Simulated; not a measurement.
## Te on Al(111), ontop start, 2x2 cell: work function, bands and core levels

Wanted: core-level shifts and unfolded surface bands for Te on Al(111), ontop start, 2x2 cell.

Calculated with an electronic-structure code; DFT, PBE, plane-wave PAW, default files, scalar-relativistic, in the first sound run; inputs show where later runs differ.

## Step 1: The structure

The cell holds 4 atoms: 4 Al. Cell: a = 2.857 Å, b = 2.857 Å, c = 21.997 Å, α = 90.0°, β = 90.0°, γ = 60.0°. It derives from Al. Vacuum lies along c.

## Step 2: The clean face

The clean face is the reference for what the added atoms change.

Contents of input.yaml:

```yaml
crystal:
  lattice:
    - [2.856711396, 0.0, 0.0]
    - [1.428355698, 2.4739846402, 0.0]
    - [0.0, 0.0, 21.9974852626]
  atoms:
    - { symbol: Al, position: [0.0, 0.0, 0.659051937] }
    - { symbol: Al, position: [0.666666667, 0.666666667, 0.553017312] }
    - { symbol: Al, position: [0.333333333, 0.333333333, 0.446982688] }
    - { symbol: Al, position: [0.0, 0.0, 0.340948063] }
kpoints:
  mp_grid: { grid: [18, 18, 1] }
scf:
  occupations: { method: fermi_dirac, width: 0.05 }
  n_extra_bands: 12
hamiltonian:
  xc: pbe
  pseudopotentials: { kind: paw }
output:
  forces: true
  write_potential: true
  volumetric_format: []
  dos:
    projected: true
    de: 0.05
    e_range: [-30, 12]
    method: { smearing: { sigma: 0.1, scheme: gaussian } }
efield:
  axis: 3
  dipole_correction: true
relax:
  f_tol: 0.03
  max_steps: 50
  constraints: [{ sites: [2, 3] }]
```

Started as:

```
$ dft run input.yaml --threads 4 --pin off --max-ram 12288MiB --backend cpu --events-out ev --progress --plain --runs-dir out
```

Numbers of over 12 decimals in the logs are rounded to 6 here.

Output:

```text
scf.n_extra_bands = 12 over 6 filled bands (N_el = 12.0): the run solves 18 bands
Engine: dft, aarch64-unknown-linux-gnu
Pseudopotentials: kind: paw
Pseudopotential: Al, paw, valence charge 3, recommended cutoff 420 eV (normal), Al.paw
Functional definition: PBE
  parameter kappa = 0.804
  parameter beta = 0.066725
  exchange = pbe_x(kappa = kappa, mu = beta*pi^2/3)
  correlation = pbe_c(beta = beta)
Crystal: 4 atoms, lattice volume = 155.466 Å³
Basis set: ecut = 420 eV, 3061 PW (Γ), exchange–correlation on 40×40×300 points (8 copies of the dense FFT grid, shifted against one another)
Bands: 18, of which v1, the nominal top of the filled ones, is band 6 counted from 1 (5 counted from 0)
Symmetry: 6 space group operations
k-points: 37 of 324 (time reversal used)
Non-local potential: Al, projectors of the file, l = 0: 2, l = 1: 2, l = 2: 1
PAW form: soft (Blöchl's): semilocal exchange-correlation on the pseudo side does not see the compensation charge
PAW one-centre angular grid: Al, 110 points (default); XC on 64 Gauss nodes
Initial density: superposition of atomic densities (neutral atoms: chi_scale 0, normalization atom), corrected by the library's trained network
Initial wavefunctions: pseudopotential atomic-orbital guess
Functional: x = pbe(κ = 0.804, μ = 0.219515), c = pbe(β = 0.066725)
SCF iter   1: F=—  HF=-2149.258713 eV  |F-HF|=—  |Δ(HF+E_count)|=         —  Δρ=1.41e-3  dr2=3.94e-2  ethr=1.77e-3  p=0.000 e·Å  D=4.05e-14 V/Å  ΔV_dip=-0.00 eV  dr2_dipole=4.36e-8  V_vac-E_F(+/−)=3.98/3.98 eV  ⟨swp⟩=8.9  Hψ=5531  notcnv=0  defer=60
efield: sawtooth ramp at fractional position 0.9500 (placed from the atoms, in the widest stretch of the axis that holds none; the zero of the levels goes with the place), width 0.1000; the density the first Hamiltonian is built on has a dipole p = 0.000 e·Å; the dipole correction subtracts the counter field D = 4.05e-14 V/Å, which shifts the + side's vacuum level by -0.00 eV against the − side's; the planar-averaged density in the ramp window peaks in size at 1.0e-4 e/Å³
preconditioner: auto → LDOS  [metal: Δε(μ)=0.020 eV  Ē_g=9.222 eV  σ=0.050 eV  W_gap=0.10  n_scr=12 (ndim 8)  ℏωp=10.3 eV  f_vac=0.460  D(μ)=2.35/eV (n_scr^D=10)  β→1.0]
SCF iter   2: F=—  HF=-2149.256720 eV  |F-HF|=—  |Δ(HF+E_count)|=   1.99e-3  Δρ=5.84e-4  dr2=1.65e-3  ethr=3.28e-4  p=0.000 e·Å  D=3.69e-7 V/Å  ΔV_dip=-0.00 eV  dr2_dipole=3.10e-8  V_vac-E_F(+/−)=4.06/4.06 eV  ⟨swp⟩=2.3  Hψ=1138  notcnv=0  defer=152
SCF iter   3: F=—  HF=-2149.256719 eV  |F-HF|=—  |Δ(HF+E_count)|=   7.57e-7  Δρ=2.84e-4  dr2=7.99e-4  ethr=1.38e-5  p=-0.000 e·Å  D=-4.84e-7 V/Å  ΔV_dip=0.00 eV  dr2_dipole=4.69e-10  V_vac-E_F(+/−)=4.05/4.05 eV  ⟨swp⟩=2.7  Hψ=806  notcnv=0  defer=154
iter 4 did not close the SCF: its close was put off for the readings that it lacked (scf_convergence_deferred on its scf_iter line)
SCF iter   4: F=-2149.256638 eV  HF=-2149.256644 eV  |F-HF|=6.17e-6  |Δ(HF+E_count)|=   7.53e-5  Δρ=4.38e-5  dr2=1.20e-5  ethr=6.66e-6  p=0.000 e·Å  D=4.98e-8 V/Å  ΔV_dip=-0.00 eV  dr2_dipole=3.73e-11  V_vac-E_F(+/−)=4.05/4.05 eV  ⟨swp⟩=2.0  Hψ=650  notcnv=0  defer=154
iter 5 did not close the SCF: its close was put off for the readings that it lacked (scf_convergence_deferred on its scf_iter line)
SCF iter   5: F=-2149.256645 eV  HF=-2149.256645 eV  |F-HF|=1.73e-7  |Δ(HF+E_count)|=   9.81e-7  Δρ=9.72e-6  dr2=3.26e-7  ethr=1.00e-7  p=0.000 e·Å  D=7.53e-8 V/Å  ΔV_dip=-0.00 eV  dr2_dipole=1.45e-11  V_vac-E_F(+/−)=4.05/4.05 eV  ⟨swp⟩=2.3  Hψ=844  notcnv=0  defer=154
SCF iter   6: F=-2149.256645 eV  HF=-2149.256645 eV  |F-HF|=1.17e-8  |Δ(HF+E_count)|=   2.89e-7  Δρ=2.22e-6  dr2=4.27e-8  ethr=2.71e-9  p=0.000 e·Å  D=3.55e-8 V/Å  ΔV_dip=-0.00 eV  dr2_dipole=1.26e-13  V_vac-E_F(+/−)=4.05/4.05 eV  ⟨swp⟩=13.1  Hψ=4826  notcnv=0
SCF 1 converged in 6 iterations: F = -2149.256645 eV  dr2 = 4.27e-8
  greatest PAW one-centre occupation: 0.464 electrons in one spin orbital (limit 2), on the Al atom at site 3 (counted from 0), in its partial waves of l = 0
relax step   1: F+E_penalty+E_count = -2149.25664547 eV  Δ(F+E_penalty+E_count) = +0.000e0 eV  max|allowed force component| = 1.258e-1 eV/Å  Δτ_max = 0.0000 Å  (6 SCF iters, dr2 threshold 2.25e-5 eV, accepted)
Initial density: handed on by an earlier stage of this run
Initial wavefunctions: those handed on with the density
iter 1 solved again at ethr=1.70e-4 eV; its pass at ethr=3.10e-3 eV (dr2=2.04e-2 eV) is discarded
SCF iter   1: F=—  HF=-2149.260152 eV  |F-HF|=—  |Δ(HF+E_count)|=         —  Δρ=9.79e-4  dr2=2.04e-2  ethr=1.70e-4  p=0.000 e·Å  D=3.51e-8 V/Å  ΔV_dip=-0.00 eV  dr2_dipole=3.78e-3  V_vac-E_F(+/−)=4.04/4.04 eV  ⟨swp⟩=1.9  Hψ=2783  notcnv=0  defer=170
efield: sawtooth ramp at fractional position 0.9500 (handed on by an earlier solve), width 0.1000; the density the first Hamiltonian is built on has a dipole p = 0.000 e·Å; the dipole correction subtracts the counter field D = 3.51e-8 V/Å, which shifts the + side's vacuum level by -0.00 eV against the − side's; the planar-averaged density in the ramp window peaks in size at 3.2e-6 e/Å³
preconditioner: auto → LDOS  [metal: Δε(μ)=0.019 eV  Ē_g=9.219 eV  σ=0.050 eV  W_gap=0.10  n_scr=12 (ndim 8)  ℏωp=10.3 eV  f_vac=0.459  D(μ)=2.31/eV (n_scr^D=10)  β→1.0]
SCF iter   2: F=—  HF=-2149.258723 eV  |F-HF|=—  |Δ(HF+E_count)|=   1.43e-3  Δρ=5.60e-4  dr2=2.00e-3  ethr=1.70e-4  p=-0.000 e·Å  D=-6.16e-5 V/Å  ΔV_dip=0.00 eV  dr2_dipole=4.09e-4  V_vac-E_F(+/−)=4.03/4.03 eV  ⟨swp⟩=2.0  Hψ=657  notcnv=0  defer=170
SCF iter   3: F=—  HF=-2149.258476 eV  |F-HF|=—  |Δ(HF+E_count)|=   2.47e-4  Δρ=2.33e-4  dr2=6.11e-4  ethr=1.67e-5  p=0.000 e·Å  D=1.44e-4 V/Å  ΔV_dip=-0.00 eV  dr2_dipole=5.71e-5  V_vac-E_F(+/−)=4.03/4.03 eV  ⟨swp⟩=2.2  Hψ=835  notcnv=0  defer=170
SCF iter   4: F=—  HF=-2149.258431 eV  |F-HF|=—  |Δ(HF+E_count)|=   4.51e-5  Δρ=2.18e-5  dr2=2.16e-6  ethr=5.09e-6  p=0.000 e·Å  D=1.96e-4 V/Å  ΔV_dip=-0.00 eV  dr2_dipole=7.73e-7  V_vac-E_F(+/−)=4.02/4.03 eV  ⟨swp⟩=1.7  Hψ=652  notcnv=0  defer=170
SCF iter   5: F=-2149.258434 eV  HF=-2149.258434 eV  |F-HF|=2.43e-7  |Δ(HF+E_count)|=   3.20e-6  Δρ=8.48e-6  dr2=4.65e-7  ethr=8.25e-9  p=0.000 e·Å  D=2.20e-4 V/Å  ΔV_dip=-0.00 eV  dr2_dipole=3.28e-9  V_vac-E_F(+/−)=4.02/4.03 eV  ⟨swp⟩=16.1  Hψ=4941  notcnv=0
SCF 2 converged in 5 iterations: F = -2149.258434 eV  dr2 = 4.65e-7
  greatest PAW one-centre occupation: 0.464 electrons in one spin orbital (limit 2), on the Al atom at site 0 (counted from 0), in its partial waves of l = 0
relax step   2: F+E_penalty+E_count = -2149.25843415 eV  Δ(F+E_penalty+E_count) = -1.789e-3 eV  max|allowed force component| = 3.864e-2 eV/Å  Δτ_max = 0.0430 Å  (5 SCF iters, dr2 threshold 9.90e-7 eV, accepted)
SCF iter   1: F=—  HF=-2149.258632 eV  |F-HF|=—  |Δ(HF+E_count)|=         —  Δρ=1.96e-4  dr2=6.71e-4  ethr=3.98e-5  p=0.000 e·Å  D=2.20e-4 V/Å  ΔV_dip=-0.00 eV  dr2_dipole=1.14e-4  V_vac-E_F(+/−)=4.03/4.03 eV  ⟨swp⟩=2.6  Hψ=1719  notcnv=0  defer=166
efield: sawtooth ramp at fractional position 0.9500 (handed on by an earlier solve), width 0.1000; the density the first Hamiltonian is built on has a dipole p = 0.000 e·Å; the dipole correction subtracts the counter field D = 2.20e-4 V/Å, which shifts the + side's vacuum level by -0.00 eV against the − side's; the planar-averaged density in the ramp window peaks in size at 3.0e-6 e/Å³
preconditioner: auto → LDOS  [metal: Δε(μ)=0.036 eV  Ē_g=9.212 eV  σ=0.050 eV  W_gap=0.17  n_scr=12 (ndim 8)  ℏωp=10.3 eV  f_vac=0.460  D(μ)=2.30/eV (n_scr^D=10)  β→1.0]
SCF iter   2: F=—  HF=-2149.258555 eV  |F-HF|=—  |Δ(HF+E_count)|=   7.63e-5  Δρ=1.40e-4  dr2=1.00e-4  ethr=5.59e-6  p=0.000 e·Å  D=2.48e-4 V/Å  ΔV_dip=-0.01 eV  dr2_dipole=1.07e-5  V_vac-E_F(+/−)=4.02/4.03 eV  ⟨swp⟩=1.4  Hψ=1001  notcnv=0  defer=166
SCF iter   3: F=—  HF=-2149.258548 eV  |F-HF|=—  |Δ(HF+E_count)|=   6.91e-6  Δρ=2.71e-5  dr2=1.23e-5  ethr=8.37e-7  p=0.000 e·Å  D=1.56e-4 V/Å  ΔV_dip=-0.00 eV  dr2_dipole=3.28e-6  V_vac-E_F(+/−)=4.02/4.03 eV  ⟨swp⟩=2.5  Hψ=777  notcnv=0  defer=166
SCF iter   4: F=—  HF=-2149.258574 eV  |F-HF|=—  |Δ(HF+E_count)|=   2.55e-5  Δρ=8.01e-6  dr2=1.25e-6  ethr=1.03e-7  p=0.000 e·Å  D=1.22e-4 V/Å  ΔV_dip=-0.00 eV  dr2_dipole=2.57e-7  V_vac-E_F(+/−)=4.02/4.03 eV  ⟨swp⟩=1.5  Hψ=538  notcnv=0  defer=166
SCF iter   5: F=-2149.258574 eV  HF=-2149.258574 eV  |F-HF|=5.14e-9  |Δ(HF+E_count)|=   2.66e-8  Δρ=1.91e-6  dr2=2.39e-8  ethr=8.33e-10  p=0.000 e·Å  D=1.18e-4 V/Å  ΔV_dip=-0.00 eV  dr2_dipole=6.99e-9  V_vac-E_F(+/−)=4.02/4.03 eV  ⟨swp⟩=11.8  Hψ=4067  notcnv=0
SCF 3 converged in 5 iterations: F = -2149.258574 eV  dr2 = 2.39e-8
relax step   3: F+E_penalty+E_count = -2149.25857386 eV  Δ(F+E_penalty+E_count) = -1.397e-4 eV  max|allowed force component| = 3.446e-3 eV/Å  Δτ_max = 0.0055 Å  (5 SCF iters, accepted)
NSCF: frozen V_eff on 37 k-points
the band table was solved once a step of the walk had ended and its energy, with any forces and stress, was formed, with the checks that follow a solve (5969 applications of the Hamiltonian). They found nothing against the state; the energy, forces and stress were not computed again (output.eigenvalues in the input reference)
WARN: The input density's exchange-correlation potential varies sharply where the density is thin. Do not read a vacuum level from v_tot or v_xc, or from such a field of the output density. On a cell that repeats whose density bears no net charge and no dipole along the vacuum's axis use v_es (v_loc + v_h of the components); under efield.dipole_correction with no amplitude use v_es + v_field, which holds any external [...]
SCF converged after 5 iterations
Free energy (F): -2149.258574 eV
Harris-Foulkes:  -2149.258574 eV  (|F-HF|=5.14e-9)
Internal energy: -2149.240118 eV  (E = F + TS)
E sigma→0 (E₀):  -2149.249346 eV
Entropy (-TS):   -0.018456 eV (-4.614 meV/atom)
Fermi energy:    1.109540 eV
Dipole field:    D = -0.000010 V/Å  (p = -0.000008 e·Å, saw-weighted, corrected)
Work function:   Φ+ = 4.0248 eV   Φ− = 4.0246 eV
Levels:          The Fermi level and band energies are counted from a zero that moves with the ramp; work functions are not
--- Per-component energies (eV) ---
  E_band       = -36.810086
  E_kinetic    = 87.737833
  E_local      = -2239.659427  (includes V_loc(G=0)·N_el)
  E_nonlocal   = 41.740702
  E_hartree    = 1100.516777
  E_xc         = -156.907734
  E_vxc        = -113.085475  (∫ρ·V_xc dr)
  E_paw        = -1869.248704  (= ΣΔE_a)
  E_vpaw       = -14.574711  (= ΣTr[D̂ρ^β])
  E_aug_tail   = -0.000009  (compensation charges beyond the density's cutoff)
  E_efield     = 0.000000  (sawtooth field / dipole correction)
  E_vefield    = -0.000002  (∫n·V_field dr)
  E_ewald      = 886.580443
  E_smearing   = -0.018456  (= −TS)
  E_closure    = 0.000000  (closes the sum)
  Σ components = -2149.258574   (vs F -2149.258574, Δ=0.00e0)
--- Forces (eV/Å), atoms counted from 1 ---
  atom   1  Al    -0.00000000    -0.00000000     0.00344611
  atom   2  Al    -0.00000000    -0.00000000    -0.00254952
  atom   3  Al     0.00000000     0.00000000     0.02729545
  atom   4  Al     0.00000000     0.00000000    -0.02816866
  max |Σ_I F_I| component: 2.34e-5 eV/Å
--- Band table (eV; the first three rows and the last of 37) ---
  k-point 0: bands = [... 2 lower, -7.0033, -4.7404, -2.2777, 0.6417, 3.2028, 4.6949, 5.0658, 6.6550, ... 8 higher]
  k-point 1: bands = [... 2 lower, -6.9298, -4.6670, -2.2078, 0.7114, 3.2724, 4.7676, 5.1396, 6.7259, ... 8 higher]
  k-point 2: bands = [... 2 lower, -6.7096, -4.4473, -1.9983, 0.9193, 3.4787, 4.9838, 5.3596, 6.9304, ... 8 higher]
  k-point 36: bands = [... 2 lower, -1.8675, -0.9567, -0.9490, -0.8224, 0.4838, 0.4847, 1.5028, 3.0262, ... 8 higher]
--- Relaxed structure (3 steps of the walk, 3 accepted, 0 SCFs on fresh bases) ---
  F+E_penalty+E_count = -2149.25857386 eV   max|allowed force component| = 3.446e-3 eV/Å
  atoms:
    - { symbol: Al, position: [-1.1031560427384706e-18, 0, 0.657762] }
    - { symbol: Al, position: [0.666667, 0.666667, 0.551293] }
    - { symbol: Al, position: [0.333333, 0.333333, 0.446983] }
    - { symbol: Al, position: [0.0, 0.0, 0.340948] }
```

It took 5.2 s on 4 threads of Arm Neoverse V2, shared host; peak memory 0.49 GiB; 20 s of CPU time.

Step by step:

| step | energy less that of the first step (eV) | largest force component (eV/Å) |
| --- | --- | --- |
| 1 | 0.0000 | 0.1258 |
| 2 | -0.0018 | 0.0386 |
| 3 | -0.0019 | 0.0034 |

Forces are held to the 6 operations that the run works with; a distortion that breaks them can't arise in this run.

The atoms that moved most (Å):

| atom | dx | dy | dz | length |
| --- | --- | --- | --- | --- |
| Al2 | 0.000 | 0.000 | -0.038 | 0.038 |
| Al1 | 0.000 | 0.000 | -0.028 | 0.028 |

The relaxed structure:

```xyz
4
Lattice="2.8567 0.0000 0.0000 1.4284 2.4740 0.0000 0.0000 0.0000 21.9975" Properties=species:S:1:pos:R:3
Al    0.0000    0.0000   14.4691
Al    2.8567    1.6493   12.1271
Al    1.4284    0.8247    9.8325
Al    0.0000    0.0000    7.5000
```

This step gave:

```
free energy                                    : -2149.2586 eV
energy at zero smearing                        : -2149.2493 eV
smearing term TS                               : 0.01846 eV
Fermi energy                                   : 1.110 eV
symmetry operations                            : 6
zero of energy                                 : Fermi level
share of occupied states in no projected shell : 0.0161 of the occupied states in the window
DOS at the Fermi level                         : 2.296 states/eV/cell
work function, upper face                      : 4.024 eV
work function, lower face                      : 4.026 eV
```

This run's widths, added to any smearing of the DOS itself: Gaussian 0.15 eV, Lorentzian 0.2 eV plus 0.08 an eV of depth. Intensity against binding energy, zero at the Fermi level; values in % of the maximum within 13 eV:

| binding energy (eV) | 21.2 eV | 40.8 eV | 1486.7 eV | 5950 eV |
| --- | --- | --- | --- | --- |
| -1.0 | 4.37 | 4.34 | 4.48 | 4.50 |
| -0.5 | 8.82 | 8.76 | 9.07 | 9.14 |
| 0.0 | 65.7 | 65.1 | 69.4 | 70.7 |
| 0.5 | 91.6 | 91.2 | 94.0 | 94.6 |
| 1.0 | 91.0 | 90.2 | 97.3 | 99.5 |
| 1.5 | 92.5 | 92.7 | 90.3 | 88.9 |
| 2.0 | 80.3 | 81.5 | 72.3 | 68.6 |
| 2.5 | 89.3 | 90.4 | 80.5 | 76.3 |
| 3.0 | 92.2 | 92.6 | 86.2 | 83.3 |
| 3.5 | 78.1 | 77.8 | 77.9 | 77.5 |
| 4.0 | 78.6 | 77.4 | 82.3 | 83.5 |
| 4.5 | 74.3 | 73.0 | 80.3 | 82.6 |
| 5.0 | 74.1 | 72.3 | 82.2 | 85.3 |
| 5.5 | 70.3 | 68.5 | 79.2 | 82.7 |
| 6.0 | 62.7 | 61.1 | 69.1 | 71.6 |
| 6.5 | 55.7 | 54.2 | 60.5 | 62.3 |
| 7.0 | 54.6 | 53.1 | 59.8 | 61.7 |
| 7.5 | 51.3 | 49.6 | 57.2 | 59.4 |
| 8.0 | 46.5 | 44.7 | 52.6 | 55.0 |
| 8.5 | 39.0 | 37.3 | 44.6 | 46.8 |
| 9.0 | 35.1 | 33.2 | 41.3 | 43.8 |
| 9.5 | 30.3 | 28.3 | 37.2 | 40.0 |
| 10.0 | 23.0 | 21.2 | 29.5 | 32.2 |
| 10.5 | 16.8 | 15.3 | 22.7 | 25.2 |
| 11.0 | 9.87 | 8.97 | 13.5 | 15.0 |
| 11.5 | - | 4.99 | 7.13 | 7.84 |
| 12.0 | - | 3.25 | 4.43 | 4.82 |
| 12.5 | - | 2.36 | 3.12 | 3.37 |

From the Fermi level. Table of planar mean, electrostatic potential by z:

| z (Å) | planar mean, electrostatic potential (eV) |
| --- | --- |
| 0.0 | 4.02 |
| 0.5 | 4.03 |
| 1.0 | 4.03 |
| 1.5 | 4.03 |
| 2.0 | 4.03 |
| 2.5 | 4.03 |
| 3.0 | 4.03 |
| 3.5 | 4.02 |
| 4.0 | 4.02 |
| 4.5 | 3.99 |
| 5.0 | 3.92 |
| 5.5 | 3.66 |
| 6.0 | 2.77 |
| 6.5 | -0.166 |
| 7.0 | -5.99 |
| 7.5 | -7.28 |
| 8.0 | -6.06 |
| 8.5 | -1.03 |
| 9.0 | -2.52 |
| 9.5 | -6.97 |
| 10.0 | -7.33 |
| 10.5 | -4.50 |
| 11.0 | -0.699 |
| 11.5 | -4.94 |
| 12.0 | -7.37 |
| 12.5 | -6.81 |
| 13.0 | -2.08 |
| 13.5 | -1.21 |
| 14.0 | -6.27 |
| 14.5 | -7.28 |
| 15.0 | -5.74 |
| 15.5 | 0.130 |
| 16.0 | 2.86 |
| 16.5 | 3.68 |
| 17.0 | 3.92 |
| 17.5 | 3.99 |
| 18.0 | 4.01 |
| 18.5 | 4.02 |
| 19.0 | 4.02 |
| 19.5 | 4.02 |
| 20.0 | 4.02 |
| 20.5 | 4.02 |
| 21.0 | 4.02 |
| 21.5 | 4.02 |

The spectra weight each projected shell by its atomic cross section (Dirac–Hartree–Slater) and angular factor, for unpolarised light with the analyser at 45° from the beam. Broadening, on top of any smearing of the DOS itself: a Gaussian of 0.15 eV and a Lorentzian of 0.2 eV plus 0.08 times the binding energy (full widths), Fermi edge at 300 K. Each atom is damped by exp[−depth/(λ cos θ)], θ = 0° from the normal, λ from the universal curve. Curves are cut 10 eV under the photon energy, above any shell that the free atom's threshold puts out of reach, or at the lower edge of the window: 11.2 eV at 21.2 eV, 12.6 eV at 40.8 eV, 12.6 eV at 1486.7 eV and 12.6 eV at 5950 eV. Dipole terms alone, which is rough above 3 keV; no background, satellites or final-state effects.

How the area divides among the shells (%):

| shell | 21.2 eV | 40.8 eV | 1486.7 eV | 5950 eV |
| --- | --- | --- | --- | --- |
| Al 3s | 44.1 | 38.6 | 78.5 | 92.5 |
| Al 3p | 55.9 | 61.4 | 21.5 | 7.5 |

Cross sections used, in Mb an electron:

| shell | 21.2 eV | 40.8 eV | 1486.7 eV | 5950 eV |
| --- | --- | --- | --- | --- |
| Al 3s | 0.15 | 0.15 | 3.5e-4 | 1.0e-5 |
| Al 3p | 0.070 | 0.10 | 4.0e-5 | 3.1e-7 |

At the Fermi level the DOS is 2.30 states/eV a cell, and on the broadened curves Al 3p holds 60 % of the total there.

(Continued in part 2 of 5.)

[Logs are printed without paths, hosts, clocks, repeated set-up lines and the standing remarks that a program may print on its own settings, such as how far it seeks lower states.]

[Hosts, paths, dates, database ids (printed as entryN), source tags and the programs' standing remarks are cut or masked in the printed files.]

[Maps of the electrostatic potential energy from the program leave out the sawtooth potential of an applied field or a dipole correction, so their vacuum need not be flat; work functions include it.]
